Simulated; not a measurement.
# VI3 monolayer in a perpendicular field, part 3 of 3

Aim: how the VI3 monolayer screens a field along its normal, and what the field does to its bands. A positive field points along +c.

Plane-wave DFT, PBE-D3(BJ), built-in PAW (set soft_1); PAW set soft_1.

So far, gap along the path (eV): step 3 (single point, field 0) 0.0778; step 4 (field 0.1 V/Å) 0.0778.

## Step 5: Single point, field -0.1 V/Å

Input file input.yaml:

```yaml
crystal:
  lattice:
    - [6.8778834981, 0.0, 0.0]
    - [-3.438941749, 5.9564218336, 0.0]
    - [0.0, 0.0, 21.1788679497]
  atoms:
    - { symbol: I, position: [0.6485248752, 0.0, 0.4249518917], spin: -0.06 }
    - { symbol: I, position: [0.0, 0.6485248752, 0.4249518917], spin: -0.06 }
    - { symbol: I, position: [0.3514751248, 0.3514751248, 0.4249518917], spin: -0.06 }
    - { symbol: V, position: [0.3333333333, 0.6666666667, 0.5], spin: 1.96 }
    - { symbol: V, position: [0.6666666667, 0.3333333333, 0.5], spin: 1.96 }
    - { symbol: I, position: [0.3514751248, 0.0, 0.5750481083], spin: -0.06 }
    - { symbol: I, position: [0.0, 0.3514751248, 0.5750481083], spin: -0.06 }
    - { symbol: I, position: [0.6485248752, 0.6485248752, 0.5750481083], spin: -0.06 }
magnetization:
  spin_polarized: true
kpoints:
  mp_grid: { grid: [6, 6, 1] }
  band_path:
    path: [[0, 0, 0], [0.5, 0, 0], [0.33333333, 0.33333333, 0], [0, 0, 0]]
    npoints: 16
hamiltonian:
  xc: pbe
  dispersion: d3bj
  pseudopotentials: { kind: paw, paw: { folder: soft_1 } }
scf:
  occupations: { method: fermi_dirac, width: 0.02585 }
  convergence: { dr2_threshold: 1.0e-10 }
efield:
  axis: 3
  dipole_correction: true
  ramp_position: 0.957
  ramp_width: 0.0859
  amplitude: -0.1
output:
  write_potential: true
  write_density: true
  volumetric_format: npy
```

Run with:

```console
$ dft run input.yaml --threads 4 --pin off --max-ram 6144MiB --backend cpu --events-out ev --progress --plain --runs-dir out
```

Numbers of over 12 decimals in the logs are rounded to 6 here.

Log:

```text
[...]
Crystal: 8 atoms, lattice volume = 867.647 Å³
Basis set: ecut = 420 eV, 17063 PW (Γ)
Bands: 80, of which v1, the nominal top of the filled ones, is band 64 counted from 1 (63 counted from 0)
Symmetry: 6 space group operations
k-points: 7 of 36 (time reversal used)
[...]
Starting moments: Σ|m| = 4.28 μB on 8 of 8 sites
[...]
k-point 1 ↑: bands = [... 60 lower, -2.5367, -2.1942, -1.7741, -1.5909, -1.5215, -1.4457, -1.3437, -1.2796, ... 12 higher]
  k-point 2 ↑: bands = [... 60 lower, -2.5762, -2.3128, -1.8229, -1.6021, -1.5297, -1.4291, -1.3131, -1.2074, ... 12 higher]
  k-point 6 ↓: bands = [... 60 lower, -2.5407, -2.5407, 0.0994, 0.0994, 0.2201, 0.4069, 0.6616, 0.6616, ... 12 higher]
[key lines of the parts left out:]
SCF converged after 16 iterations
Magnetization: 4.0000 μB (66.0000 up, 62.0000 down)
Free energy (F): -50908.856259 eV
Fermi energy:    -1.378603 eV
Dipole field:    D = -0.025911 V/Å  (p = -0.124241 e·Å, saw-weighted, corrected)
```

The job ended after 1.7 min (4 threads of Arm Neoverse V2, shared host; peak memory 3.8 GiB).

The dipole is -0.124 e·Å, and the gap 0.078 eV.

## Step 6: Response, atoms held

This step: plane-wave DFT, PBE-D3(BJ), built-in PAW (set soft_1); response to a field along the normal, atoms held; PAW set soft_1.

The dipoles give the slope, and the difference of two potentials shows where the field is screened.

This step gave:

```
equivalent conductor thickness p/(ε₀AE) : 5.488 Å
distance between the outer atoms        : 3.179 Å
```

The dipole of the cell by applied field:

```tsv
applied field (V/Å)	dipole of the cell (e·Å)
-0.1000	-0.124
0.0000	0
0.1000	0.124
```

The total moment stays at 4 μB for applied field from -0.1 to 0.1 V/Å.

Local field over the applied field, running mean. From the potentials at -0.1 and 0.1 V/Å; running mean over 2.5 Å. The local field over applied field by z:

```tsv
z (Å)	local field over applied field
4.12	0.999
4.41	0.999
4.85	0.996
5.15	0.993
5.59	0.981
5.88	0.965
6.18	0.939
6.62	0.867
6.91	0.795
7.21	0.706
7.65	0.556
7.94	0.450
8.38	0.296
8.68	0.207
8.97	0.139
9.41	0.0832
9.71	0.0677
10.00	0.0578
10.44	0.0487
10.74	0.0487
11.18	0.0578
11.47	0.0677
11.77	0.0832
12.21	0.139
12.50	0.207
12.80	0.296
13.24	0.450
13.53	0.556
13.97	0.706
14.27	0.795
14.56	0.867
15.00	0.939
15.30	0.965
15.59	0.981
16.03	0.993
16.33	0.996
16.77	0.999
17.06	0.999
```

Electrons, planar mean, per unit field. Table of induced electron density by z:

z (Å), induced electron density (e/Å³ per V/Å) and a bar from the least value:
```
     4.12    0.00000 ###############
     4.41    0.00001 ###############
     4.85    0.00002 ###############
     5.15    0.00003 ###############
     5.59    0.00009 ###############
     5.88    0.00016 ################
     6.18    0.00030 ################
     6.62    0.00071 ##################
     6.91    0.00121 ####################
     7.21    0.00194 ########################
     7.65    0.00320 #############################
     7.94    0.00340 ##############################
     8.38    0.00180 #######################
     8.68    0.00128 #####################
     8.97    0.00111 ####################
     9.41    0.00026 ################
     9.71   -0.00031 ##############
    10.00   -0.00105 ##########
    10.44   -0.00035 #############
    10.74    0.00035 #################
    11.18    0.00105 ####################
    11.47    0.00031 ################
    11.77   -0.00026 ##############
    12.21   -0.00111 ##########
    12.50   -0.00128 #########
    12.80   -0.00180 #######
    13.24   -0.00340 
    13.53   -0.00320 #
    13.97   -0.00194 ######
    14.27   -0.00121 ##########
    14.56   -0.00071 ############
    15.00   -0.00030 ##############
    15.30   -0.00016 ##############
    15.59   -0.00009 ###############
    16.03   -0.00003 ###############
    16.33   -0.00002 ###############
    16.77   -0.00001 ###############
    17.06    0.00000 ###############
```

By hand: between -0.1 and 0.1 V/Å the dipole changes by 0.2485 e·Å, a slope of 1.242 e·Å²/V. A perfect conductor of thickness t has p = ε₀AEt, so t = 180.95 × 1.242 / 40.968 = 5.49 Å (e/ε₀ = 180.95 V·Å, A in Å²).

The induced dipole is that of a conductor 5.49 Å thick.

## Step 7: Outcome

```yaml
gap_without_field: 0.0778 eV
ionisation_energy_upper_face: 5.28 eV
electron_affinity_upper_face: 5.20 eV
equivalent_conductor_thickness_atoms_held: 5.49 Å
```

What this shows: The induced dipole equals that of a perfect conductor 5.49 Å thick, while the outer atoms lie 3.18 Å apart; an out-of-plane ε follows only once a thickness t is chosen, by 1 − 1/ε = 5.49 Å / t. The gap stays within 0.01 eV of 0.08 eV over the fields run, up to 0.1 V/Å in size. Semilocal functionals give gaps that are too small, and excitons are not included. The magnetic order is the one reached from the typed start; other orders were not compared. Spin-orbit coupling is left out, which matters for the bands of elements this heavy.

[Logs are printed without paths, hosts, clocks, repeated set-up lines and the standing remarks that a program may print on its own settings, such as how far it seeks lower states.]

[Hosts, paths, dates, database ids (printed as entryN), source tags and the programs' standing remarks are cut or masked in the printed files.]

[Maps of the electrostatic potential energy from the program leave out the sawtooth potential of an applied field or a dipole correction, so their vacuum need not be flat; planar profiles and work functions include it.]
